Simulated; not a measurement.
## Ca2C (model cell, started as antifluorite), mode at q = (0.25, -0.5, -0.25) of 18.0i cm⁻¹, pattern of space group no. 142: energy from the parent against largest atomic shift, fitted and tested on a withheld row

System: Ca2C (model cell, started as antifluorite), mode at q = (0.25, -0.5, -0.25) of 18.0i cm⁻¹, pattern of space group no. 142, 4 C and 8 Ca in the cell. Cell as run: a = 6.205, b = 6.205, c = 7.600 Å, angles 65.9, 65.9, 90.0°, 12 atoms. From the study “What Ca2C (model cell, started as antifluorite) distorts into”.

Method: DFT PBEsol, scalar-relativistic, plane waves, PAW. Settings shared by all rows: cutoff 420 eV, Gaussian occupations, smearing width 0.01 eV. How so shallow a well moves with the k mesh was not tested. Each path keeps the symmetry of its pattern, so a lower phase may lie along a pattern not tried. A phonon run warned that its eigensolver left some bands unconverged in a pass. The starting cell was built on a prototype and not taken from a measurement, so the phase need not exist.

The table, with one value held back:

```
largest atomic shift (Å)  energy from the parent (meV/atom)
                       0                              0.000
                    0.04                             -0.023
                    0.08                             -0.069
                    0.14                                  ?
                    0.22                              1.024
                    0.32                              6.025
```

Q: Fit the rows given and predict the energy from the parent at largest atomic shift = 0.14 Å.

**Law.** Measured from the parent, where it is zero, the energy is expanded in even powers of the amplitude, as for a mode whose two signs are alike. In symbols, E = c2 u² + c4 u⁴ + c6 u⁶, with energy from the parent in meV/atom.

**Fit.** Least squares on 4 rows gives c2 = -15.8333, c4 = 795.68 and c6 = -649.104.

```
largest atomic shift (Å)  computed      fit  computed − fit
                    0.04    -0.023  -0.0233          0.0003
                    0.08    -0.069  -0.0689         -0.0001
                    0.22     1.024   1.0240          0.0000
                    0.32     6.025   6.0250          0.0000
```

The quadratic term is negative, so the parent is unstable along this mode; the fit's minimum lies at u = 0.1 Å, 0.0794 meV/atom down.

**Prediction.** At largest atomic shift = 0.14 Å the law predicts -0.0096 meV/atom. The computed value is -0.010 meV/atom, within one unit of its last digit of the prediction. The row lies between fitted rows, so this is an interpolation.

Wall times in the study that this comes from, which may hold more runs than are used here (PBEsol, Ca2C, cutoff 420 eV), all on 4 threads of Arm Neoverse V2, shared host:

| run | atoms | k-mesh | q-mesh | runs | wall time |
| --- | --- | --- | --- | --- | --- |
| SCF | 3 | 6×6×6 | – | 1 | 0.78 s |
| cell relaxation | 3 | 6×6×6 | – | 1 | 1.9 s |
| cell relaxation | 3 | 10×10×10 | – | 1 | 2.9 s |
| cell relaxation | 3 | 12×12×12 | – | 1 | 1.8 s |
| DFPT phonons | 3 | 12×12×12 | – | 1 | 8.8 s |
| DFPT phonons | 3 | 12×12×12 | 4×4×4 | 1 | 5 min |
| SCF | 6 | 8×8×6 | – | 7 | 2.7 to 3 s each |
| cell relaxation | 6 | 8×8×6 | – | 2 | 6.2 to 25 s each |
| DFPT phonons | 6 | 8×8×6 | – | 1 | 45 s |
| SCF | 12 | 6×6×6 | – | 6 | 5.5 to 7.3 s each |

[Logs are printed without paths, hosts, clocks, repeated set-up lines and the standing remarks that a program may print on its own settings, such as how far it seeks lower states.]

[Hosts, paths, dates, database ids (printed as entryN), source tags and the programs' standing remarks are cut or masked in the printed files.]
